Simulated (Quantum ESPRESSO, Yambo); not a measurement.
An input for Yambo 5.3.0 (BP (honeycomb monolayer)):

```
HF_and_locXC
gw0
dyson
ppa
em1d
rim_cut
rim_w
RandQpts= 3000000
RandGvec= 100 RL
CUTGeo= "slab z"
RandGvecW= 9 RL
EXXRLvcs= 68 Ry
VXCRLvcs= 272 Ry
Chimod= "HARTREE"
% BndsRnXp
 1 | 62 |
%
NGsBlkXp= 331 RL
% LongDrXp
 1 | 1 | 0 |
%
% GbndRnge
 1 | 62 |
%
DysSolver= "n"
ExtendOut
PPAPntXp= 27.21138 eV
% QPkrange
 7 | 7 | 3 | 6 |
 1 | 1 | 3 | 6 |
%
```

```sh
OMP_NUM_THREADS=2 mpirun -n 2 yambo -F gw9.in -J gw9 -C gw9 > gw9.log
```

The stored states that it reads are on a 6×6×1 mesh. The cell holds 2 atoms: 1 B and 1 P. Cell: a = 3.245 Å, b = 3.245 Å, c = 14.000 Å, α = 90.0°, β = 90.0°, γ = 120.0°. It derives from  (BP_hc-mono). Vacuum lies along c.

Q: Estimate wall time and host memory on 2 MPI ranks of Arm Neoverse V1, shared host.

It took 82 s; on shared hardware allow 41 s to 2.7 min. Peak host memory was 1.1 GiB.

The screening grows as filled bands × empty bands × pairs of k points, times the square of the screening basis for the matrix.

[Paths, hosts, dates, memory and timing lines, banners, echoed tables and standing remarks are left out of the program output.]

[Logs are printed without paths, hosts, clocks, repeated set-up lines and the standing remarks that a program may print on its own settings, such as how far it seeks lower states.]

[Runs of the session that timed out or met a known fault of the program may be left out.]

[Hosts, paths, dates, database ids (printed as entryN), source tags and the programs' standing remarks are cut or masked in the printed files.]

[This study's Quantum ESPRESSO runs used version 7.5.]
